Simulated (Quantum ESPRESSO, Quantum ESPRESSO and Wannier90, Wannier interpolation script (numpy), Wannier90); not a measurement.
# Spin Hall response of 2H NbTe2 monolayer

Wanted: a Wannier model of 2H NbTe2 monolayer with spin–orbit coupling and its spin Hall conductivity.

Method: PBE, plane waves, spinors with spin–orbit coupling; Wannier interpolation, in Quantum ESPRESSO and Wannier90.

## 1. Starting point

The cell holds 3 atoms: 1 Nb and 2 Te. Cell: a = 3.847 Å, b = 3.847 Å, c = 16.910 Å, α = 90.0°, β = 90.0°, γ = 120.0°. own sheet built from covalent radii, 13 A of vacuum; start for a relaxation. Vacuum lies along c.

Structure file:

```cif
data_structure
_symmetry_space_group_name_H-M 'P 1'
_symmetry_Int_Tables_number 1
_cell_length_a 3.8475
_cell_length_b 3.8475
_cell_length_c 16.9100
_cell_angle_alpha 90.000
_cell_angle_beta 90.000
_cell_angle_gamma 120.000
_cell_volume 216.78
loop_
_atom_site_label
_atom_site_type_symbol
_atom_site_fract_x
_atom_site_fract_y
_atom_site_fract_z
_atom_site_occupancy
Nb1 Nb 0.00000 0.00000 0.50000 1
Te2 Te 0.33333 0.66667 0.61565 1
Te3 Te 0.33333 0.66667 0.38434 1
```

 

## 2. Coarse relaxation

The built sheet is only a guess, so atoms and in-plane cell are relaxed first, cheaply: no spin–orbit coupling and a coarse mesh. The height of the cell is held.

The input, relax.in:

```
&control
  calculation = 'vc-relax', prefix = 'w', outdir = './tmp', pseudo_dir = './pseudo', forc_conv_thr = 2e-03, etot_conv_thr = 1e-5, nstep = 45
/
&system
  ibrav = 0, nat = 3, ntyp = 2
  ecutwfc = 74
  occupations = 'smearing', smearing = 'fd', degauss = 0.003675
/
&electrons
  conv_thr = 1e-09, mixing_beta = 0.4, electron_maxstep = 100
/
&ions
/
&cell
  cell_dofree = '2Dxy', press_conv_thr = 2.0
/
CELL_PARAMETERS angstrom
 3.8474800000 0.0000000000 0.0000000000
 -1.9237400000 3.3320150000 0.0000000000
 0.0000000000 0.0000000000 16.9100000000
ATOMIC_SPECIES
 Nb 1.0 Nb.upf
 Te 1.0 Te.upf
ATOMIC_POSITIONS crystal
 Nb 0.0000000000 0.0000000000 0.5000000000
 Te 0.3333333300 0.6666666700 0.6156550000
 Te 0.3333333300 0.6666666700 0.3843450000
K_POINTS automatic
 5 5 1 0 0 0
```

Command:

```
OMP_NUM_THREADS=1 mpirun -n 4 pw.x -nk 4 -in relax.in > relax.out
```

Output:

```text
[excerpt: banner, timings and solver notes left out]
Program PWSCF v.7.5 starts
     bravais-lattice index     =            0
     lattice parameter (alat)  =       7.2707  a.u.
     unit-cell volume          =    1462.9299 (a.u.)^3
     number of atoms/cell      =            3
     number of atomic types    =            2
     number of electrons       =        45.00
     number of Kohn-Sham states=           28
[...]
Called by electrons:
     Called by c_bands:
     Called by *egterg:
     Called by h_psi:
                                        0.00s GPU  (     961 calls)
     General routines
     Parallel routines
=------------------------------------------------------------------------------=
   JOB DONE.
=------------------------------------------------------------------------------=
=------------------------------------------------------------------------------=
   JOB DONE.
=------------------------------------------------------------------------------=
[key lines of the parts left out:]
!    total energy              =    -544.09845559 Ry
the Fermi energy is     1.5854 ev
convergence has been achieved in  15 iterations
```

Elapsed: 2.4 min, on 4 MPI ranks of Arm Neoverse V2, shared host.

Over 11 geometries the lattice constant goes from 3.847 to 3.701 Å and the thickness between the outer atoms from 3.91 to 3.68 Å; the total force ends at 0.011 eV/Å.

## 3. Relaxation

A finer mesh and a tighter force limit finish the relaxation; a new start also renews the basis for the changed cell.

The input, relax.in:

```
&control
  calculation = 'vc-relax', prefix = 'w', outdir = './tmp', pseudo_dir = './pseudo', forc_conv_thr = 4e-04, etot_conv_thr = 1e-5, nstep = 45
/
&system
  ibrav = 0, nat = 3, ntyp = 2
  ecutwfc = 74
  occupations = 'smearing', smearing = 'fd', degauss = 0.003675
/
&electrons
  conv_thr = 1e-09, mixing_beta = 0.4, electron_maxstep = 100
/
&ions
/
&cell
  cell_dofree = '2Dxy', press_conv_thr = 0.5
/
CELL_PARAMETERS angstrom
 3.7014657325 0.0000000000 0.0000000000
 -1.8507328662 3.2055633556 0.0000000000
 0.0000000000 0.0000000000 16.9100000000
ATOMIC_SPECIES
 Nb 1.0 Nb.upf
 Te 1.0 Te.upf
ATOMIC_POSITIONS crystal
 Nb -0.0000000000 -0.0000000000 0.5000000000
 Te 0.3333333333 0.6666666667 0.6089327043
 Te 0.3333333333 0.6666666667 0.3910672957
K_POINTS automatic
 7 7 1 0 0 0
```

Output:

```text
[excerpt: banner, timings and solver notes left out]
[banner, memory and clock lines left out]
     bravais-lattice index     =            0
     lattice parameter (alat)  =       6.9948  a.u.
     unit-cell volume          =    1353.9989 (a.u.)^3
     number of atoms/cell      =            3
     number of atomic types    =            2
     number of electrons       =        45.00
     number of Kohn-Sham states=           28
[...]
total   stress  (Ry/bohr**3)                   (kbar)     P=       -0.10
   0.00000024  -0.00000000  -0.00000000            0.04       -0.00       -0.00
  -0.00000000   0.00000024   0.00000000           -0.00        0.04        0.00
  -0.00000000   0.00000000  -0.00000243           -0.00        0.00       -0.36
     XML data file, charge density, pseudopotentials, collected wavefunctions
                                        0.00s GPU  (     584 calls)
                                        0.00s GPU  (     584 calls)
[key lines of the parts left out:]
!    total energy              =    -544.09880458 Ry
the Fermi energy is     1.6345 ev
convergence has been achieved in  14 iterations
```

Elapsed: 92 s, on 4 MPI ranks; 6.1 min of CPU time.

Over 8 geometries the lattice constant goes from 3.701 to 3.694 Å and the thickness between the outer atoms from 3.68 to 3.69 Å; the total force ends at 0.0091 eV/Å.

## 4. SCF on spinors

Without spin–orbit coupling the spin Hall conductivity of a non-magnetic crystal vanishes, so the run uses two-component states. It also sets the energy scale for the windows of the Wannier step.

The input, scf.in:

```
&control
  calculation = 'scf', prefix = 'w', outdir = './tmp', pseudo_dir = './pseudo'
/
&system
  ibrav = 0, nat = 3, ntyp = 2
  ecutwfc = 70
  occupations = 'smearing', smearing = 'fd', degauss = 0.003675
  nbnd = 59
  noncolin = .true., lspinorb = .true.
/
&electrons
  conv_thr = 1e-09, mixing_beta = 0.4, mixing_mode = 'plain', electron_maxstep = 100
/
CELL_PARAMETERS angstrom
 3.69426091 0.00000000 0.00000000
 -1.84713046 3.19932380 0.00000000
 0.00000000 0.00000000 16.91000000
ATOMIC_SPECIES
 Nb 1.0 Nb.upf
 Te 1.0 Te.upf
ATOMIC_POSITIONS crystal
 Nb 0.00000000 0.00000000 0.50000000
 Te 0.33333333 0.66666667 0.60903301
 Te 0.33333333 0.66666667 0.39096699
K_POINTS automatic
 7 7 1 0 0 0
```

Command:

```
OMP_NUM_THREADS=1 mpirun -n 4 pw.x -nk 4 -in scf.in > scf.out
```

Output:

```text
[excerpt: banner, timings and solver notes left out]
[banner, memory and clock lines left out]
     bravais-lattice index     =            0
     lattice parameter (alat)  =       6.9811  a.u.
     unit-cell volume          =    1348.7330 (a.u.)^3
     number of atoms/cell      =            3
     number of atomic types    =            2
     number of electrons       =        45.00
     number of Kohn-Sham states=           59
     kinetic-energy cutoff     =      70.0000  Ry
     charge density cutoff     =     280.0000  Ry
     scf convergence threshold =      1.0E-09
     mixing beta               =       0.4000
     number of iterations used =            8  plain     mixing
     Exchange-correlation= PBE
                           (   1   4   3   4   0   0   0)
     Non magnetic calculation with spin-orbit
     celldm(1)=   6.981141  celldm(2)=   0.000000  celldm(3)=   0.000000
     celldm(4)=   0.000000  celldm(5)=   0.000000  celldm(6)=   0.000000
     crystal axes: (cart. coord. in units of alat)
               a(1) = (   1.000000   0.000000   0.000000 )
               a(2) = (  -0.500000   0.866025   0.000000 )
               a(3) = (   0.000000   0.000000   4.577370 )
     reciprocal axes: (cart. coord. in units 2 pi/alat)
               b(1) = (  1.000000  0.577350 -0.000000 )
               b(2) = (  0.000000  1.154701  0.000000 )
               b(3) = (  0.000000 -0.000000  0.218466 )
     PseudoPot. # 1 for Nb read from file:
     ./pseudo/Nb.upf
     Pseudo is Norm-conserving + core correction, Zval = 13.0
     Generated using ONCVPSP code by D. R. Hamann
     PseudoPot. # 2 for Te read from file:
     ./pseudo/Te.upf
     Pseudo is Norm-conserving + core correction, Zval = 16.0
     Generated using ONCVPSP code by D. R. Hamann
     atomic species   valence    mass     pseudopotential
     Nb               13.00     1.00000     Nb( 1.00)
     Te               16.00     1.00000     Te( 1.00)
     12 Sym. Ops. (no inversion) found
   Cartesian axes
     site n.     atom                  positions (alat units)
         1        Nb     tau(   1) = (   0.0000000   0.0000000   2.2886851  )
         2        Te     tau(   2) = (  -0.0000000   0.5773503   2.7877696  )
         3        Te     tau(   3) = (  -0.0000000   0.5773503   1.7896007  )
     number of k points=     8  Fermi-Dirac smearing, width (Ry)=  0.0037
                       cart. coord. in units 2pi/alat
        k(    1) = (   0.0000000   0.0000000   0.0000000), wk =   0.0204082
[... cut ...]
   -35.3921 -35.3913 -33.9750 -33.9750 -33.9741 -33.9733 -33.9469 -33.9448
   -33.9434 -33.9424 -33.9259 -33.9254 -33.9222 -33.9215 -30.8195 -30.8159
   -28.7329 -28.7289 -28.7002 -28.6999  -9.6554  -9.6512  -9.0074  -9.0065
    -2.1390  -2.1297  -1.2179  -1.2017  -0.6513  -0.6477  -0.1961  -0.0347
     0.5296   0.6071   0.9619   1.2523   1.5859   1.6330   3.4652   3.5805
     3.8783   3.9554   3.9715   4.0482   5.2625   5.2732   6.8726   6.8792
     7.3740   7.3794   8.3280
          k = 0.1429 0.4124 0.0000 ( 13347 PWs)   bands (ev):
   -53.3052 -53.3052 -35.4298 -35.4284 -35.4282 -35.4281 -35.3936 -35.3927
   -35.3921 -35.3904 -33.9738 -33.9720 -33.9713 -33.9708 -33.9492 -33.9447
   -33.9441 -33.9428 -33.9257 -33.9245 -33.9213 -33.9199 -30.8343 -30.8260
   -28.7685 -28.7574 -28.7015 -28.6990  -9.0172  -9.0049  -8.6066  -8.6051
    -2.4197  -2.3984  -1.8617  -1.7017  -1.3476  -1.3288  -0.5423  -0.4453
     0.1056   0.1506   0.6309   0.7669   1.5802   1.7265   3.5294   3.5456
     3.8711   3.9077   4.3536   4.4268   5.4229   5.4574   7.2374   7.2422
     7.8588   7.8886   8.1874
          k = 0.1429 0.5774 0.0000 ( 13340 PWs)   bands (ev):
   -53.3038 -53.3038 -35.4296 -35.4276 -35.4275 -35.4272 -35.3938 -35.3926
   -35.3921 -35.3900 -33.9734 -33.9707 -33.9699 -33.9697 -33.9504 -33.9451
   -33.9438 -33.9429 -33.9256 -33.9241 -33.9209 -33.9192 -30.8409 -30.8306
   -28.7844 -28.7702 -28.7017 -28.6982  -8.6660  -8.6476  -8.3929  -8.3914
    -2.9374  -2.8915  -2.3609  -2.2000  -1.2697  -1.2309  -0.5837  -0.4245
    -0.0599  -0.0251   0.4724   0.4724   1.7510   1.9061   3.6386   3.6532
     4.0661   4.1514   4.7017   4.7519   5.3901   5.4405   6.1006   6.1429
     8.5754   8.6085   8.7129
          k = 0.2857 0.4949 0.0000 ( 13311 PWs)   bands (ev):
   -53.3035 -53.3035 -35.4298 -35.4274 -35.4269 -35.4268 -35.3942 -35.3925
   -35.3923 -35.3896 -33.9735 -33.9694 -33.9693 -33.9689 -33.9526 -33.9457
   -33.9427 -33.9425 -33.9260 -33.9238 -33.9213 -33.9188 -30.8443 -30.8293
   -28.7863 -28.7633 -28.7101 -28.7026  -8.6006  -8.5733  -8.3401  -8.3382
    -2.4936  -2.3602  -2.3582  -2.0422  -1.3293  -1.2137  -1.1541  -0.9452
    -0.8036  -0.6264   0.3660   0.3869   1.9116   2.0820   3.4497   3.4602
     4.1843   4.2587   4.2937   4.3885   5.7114   5.7714   6.8227   6.8648
     7.4437   7.5115   8.8196
     the Fermi energy is     1.6774 ev
!    total energy              =    -543.90684255 Ry
     estimated scf accuracy    <          3.0E-10 Ry
     smearing contrib. (-TS)   =      -0.00180847 Ry
     internal energy E=F+TS    =    -543.90503408 Ry
     The total energy is F=E-TS. E is the sum of the following terms:
     one-electron contribution =   -1616.09734910 Ry
     hartree contribution      =     810.65361279 Ry
     xc contribution           =    -124.55239835 Ry
     ewald contribution        =     386.09110058 Ry
     convergence has been achieved in  10 iterations
     XML data file, charge density, pseudopotentials, collected wavefunctions
                                        0.00s GPU  (     116 calls)
                                        0.00s GPU  (     116 calls)
```

The job ended after 56 s (4 MPI ranks; 3.7 min of CPU time).

This step gave:

```yaml
fermi_energy: 1.677 eV
```

The run, held to time reversal, converged; its Fermi energy lies at 1.68 eV on this program's zero.

## 5. Reference path

A path that lies mostly off the mesh serves as the test of the interpolation.

The input, bands.in:

```
&control
  calculation = 'bands', prefix = 'w', outdir = './tmp', pseudo_dir = './pseudo', verbosity = 'low'
/
&system
  ibrav = 0, nat = 3, ntyp = 2
  ecutwfc = 70
  occupations = 'smearing', smearing = 'fd', degauss = 0.003675
  nbnd = 59
  noncolin = .true., lspinorb = .true.
/
&electrons
  conv_thr = 1e-09, mixing_beta = 0.4, mixing_mode = 'plain', electron_maxstep = 100, diago_full_acc = .true.
/
CELL_PARAMETERS angstrom
 3.69426091 0.00000000 0.00000000
 -1.84713046 3.19932380 0.00000000
 0.00000000 0.00000000 16.91000000
ATOMIC_SPECIES
 Nb 1.0 Nb.upf
 Te 1.0 Te.upf
ATOMIC_POSITIONS crystal
 Nb 0.00000000 0.00000000 0.50000000
 Te 0.33333333 0.66666667 0.60903301
 Te 0.33333333 0.66666667 0.39096699
K_POINTS crystal_b
4
 0.00000000 0.00000000 0.00000000 10
 0.50000000 0.00000000 0.00000000 10
 0.33333333 0.33333333 0.00000000 10
 0.00000000 0.00000000 0.00000000 10
```

Command:

```
OMP_NUM_THREADS=1 mpirun -n 4 pw.x -nk 4 -in bands.in > bands.out
```

Output:

```text
[excerpt: banner, timings and solver notes left out]
[banner, memory and clock lines left out]
     bravais-lattice index     =            0
     lattice parameter (alat)  =       6.9811  a.u.
     unit-cell volume          =    1348.7330 (a.u.)^3
     number of atoms/cell      =            3
     number of atomic types    =            2
     number of electrons       =        45.00
     number of Kohn-Sham states=           59
     kinetic-energy cutoff     =      70.0000  Ry
     charge density cutoff     =     280.0000  Ry
     Exchange-correlation= PBE
[...]
-35.3926 -35.3926 -33.9790 -33.9790 -33.9761 -33.9761 -33.9451 -33.9451
   -33.9413 -33.9413 -33.9262 -33.9262 -33.9237 -33.9237 -30.8021 -30.8021
   -28.7072 -28.7072 -28.6806 -28.6806 -10.3077 -10.3077  -9.4240  -9.4240
    -2.8239  -2.8239  -0.0070  -0.0070   0.4240   0.4240   0.5030   0.5030
     0.9943   0.9943   1.3404   1.3404   1.9226   1.9226   4.3196   4.3196
     4.5823   4.5823   4.8403   4.8403   5.0864   5.0864   5.9019   5.9019
     6.5049   6.5049   6.9650
     XML data file, pseudopotentials, collected wavefunctions
                                        0.00s GPU  (     392 calls)
                                        0.00s GPU  (     392 calls)
```

Wall time 3.1 min (4 MPI ranks); 12 min of CPU time.

## 6. States on the Wannier mesh

This interface needs every point of a uniform mesh, without symmetry, and many empty states for the outer window.

The input, nscf.in:

```
&control
  calculation = 'nscf', prefix = 'w', outdir = './tmp', pseudo_dir = './pseudo', verbosity = 'low'
/
&system
  ibrav = 0, nat = 3, ntyp = 2
  ecutwfc = 70
  occupations = 'smearing', smearing = 'fd', degauss = 0.003675
  nbnd = 122
  noncolin = .true., lspinorb = .true.
  nosym = .true., noinv = .true.
/
&electrons
  conv_thr = 1e-09, mixing_beta = 0.4, mixing_mode = 'plain', electron_maxstep = 100, diago_full_acc = .true.
/
CELL_PARAMETERS angstrom
 3.69426091 0.00000000 0.00000000
 -1.84713046 3.19932380 0.00000000
 0.00000000 0.00000000 16.91000000
ATOMIC_SPECIES
 Nb 1.0 Nb.upf
 Te 1.0 Te.upf
ATOMIC_POSITIONS crystal
 Nb 0.00000000 0.00000000 0.50000000
 Te 0.33333333 0.66666667 0.60903301
 Te 0.33333333 0.66666667 0.39096699
K_POINTS crystal
16
 0.0000000000 0.0000000000 0.0000000000 0.06250000
 0.0000000000 0.2500000000 0.0000000000 0.06250000
 0.0000000000 0.5000000000 0.0000000000 0.06250000
 ... (the rest of the uniform mesh)
```

Command:

```
OMP_NUM_THREADS=1 mpirun -n 4 pw.x -nk 4 -in nscf.in > nscf.out
```

Output:

```text
[excerpt: banner, timings and solver notes left out]
[banner, memory and clock lines left out]
     bravais-lattice index     =            0
     lattice parameter (alat)  =       6.9811  a.u.
     unit-cell volume          =    1348.7330 (a.u.)^3
     number of atoms/cell      =            3
     number of atomic types    =            2
     number of electrons       =        45.00
     number of Kohn-Sham states=          122
     kinetic-energy cutoff     =      70.0000  Ry
     charge density cutoff     =     280.0000  Ry
[...]
14.1976  14.2194  14.3175  14.3178  15.3079  15.3250  16.1177  16.1203
    16.6364  16.6452  17.1266  17.1538  17.3540  17.3636  17.4680  17.4849
    18.0600  18.1029  18.2945  18.3062  18.3815  18.3979  18.8990  18.9039
    19.5410  19.5444  20.0331  20.0390  20.2631  20.2913  20.3077  20.3166
    20.8101  20.8745
     the Fermi energy is     1.5696 ev
     (compare with:     1.6774 eV, computed in scf)
     XML data file, pseudopotentials, collected wavefunctions
                                        0.00s GPU  (     272 calls)
                                        0.00s GPU  (     272 calls)
```

Elapsed: 4.8 min, on 4 MPI ranks.

## 7. The interface to Wannier90

Overlaps between neighbouring points give spreads and the position operator; the spin matrices serve the spin current.

The input, pw2wan.in:

```
&inputpp
  outdir = './tmp', prefix = 'w', seedname = 'w'
  write_mmn = .true., write_amn = .true., write_spn = .true., spn_formatted = .true.
/
```

Command:

```
OMP_NUM_THREADS=1 mpirun -n 4 pw2wannier90.x -in pw2wan.in > pw2wannier90.out
```

Output:

```text
[excerpt: banner, timings and solver notes left out]
[banner, memory and clock lines left out]
     Reading nscf_save data
     ./tmp/w.save/
     IMPORTANT: XC functional enforced from input :
     Exchange-correlation= PBE
                           (   1   4   3   4   0   0   0)
     Any further DFT definition will be discarded
     Please, verify this is what you really want
     Reading collected, re-writing distributed wavefunctions
      Spin CASE ( non-collinear )
  Wannier mode is: standalone
  -----------------
  *** Reading nnkp
  -----------------
[...]
0.000000    0.000000    2.288685  2  1  1    1.000000
[... cut ...]
  *** Compute  A projections
  Number of local k points =       16
  AMN calculated
  ---------------
  *** Compute  M
  ---------------
  Number of local k points =       16
  MMN calculated
  ------------------
  *** Compute  Spin
  ------------------
  Number of local k points =       16
  SPIN calculated
  *** Orbital terms are not computed
  *** SHC terms are not computed
  ----------------
  *** Write bands
  ----------------
  *** Plot info is not printed
  *** Parity info is not printed
  ------------
  *** Stop pp
  ------------
     Internal routines:
     Internal routines:
```

Run time: 33 s. Hardware: 4 MPI ranks; 2.2 min of CPU time.

[end of part 1 of 3]

[Logs and program files are shortened in this print: banners, set-up blocks, solver, clock and traceback lines can be left out without a mark of their own.]

[Logs are printed without paths, hosts, clocks, repeated set-up lines and the standing remarks that a program may print on its own settings, such as how far it seeks lower states.]

[Hosts, paths, dates, database ids (printed as entryN), source tags and the programs' standing remarks are cut or masked in the printed files.]

[Where a cell is said to come from a database of computed structures, the database is the Materials Project.]

[Lattice constants of own cells that a recipe calls measured were typed without a cited source.]
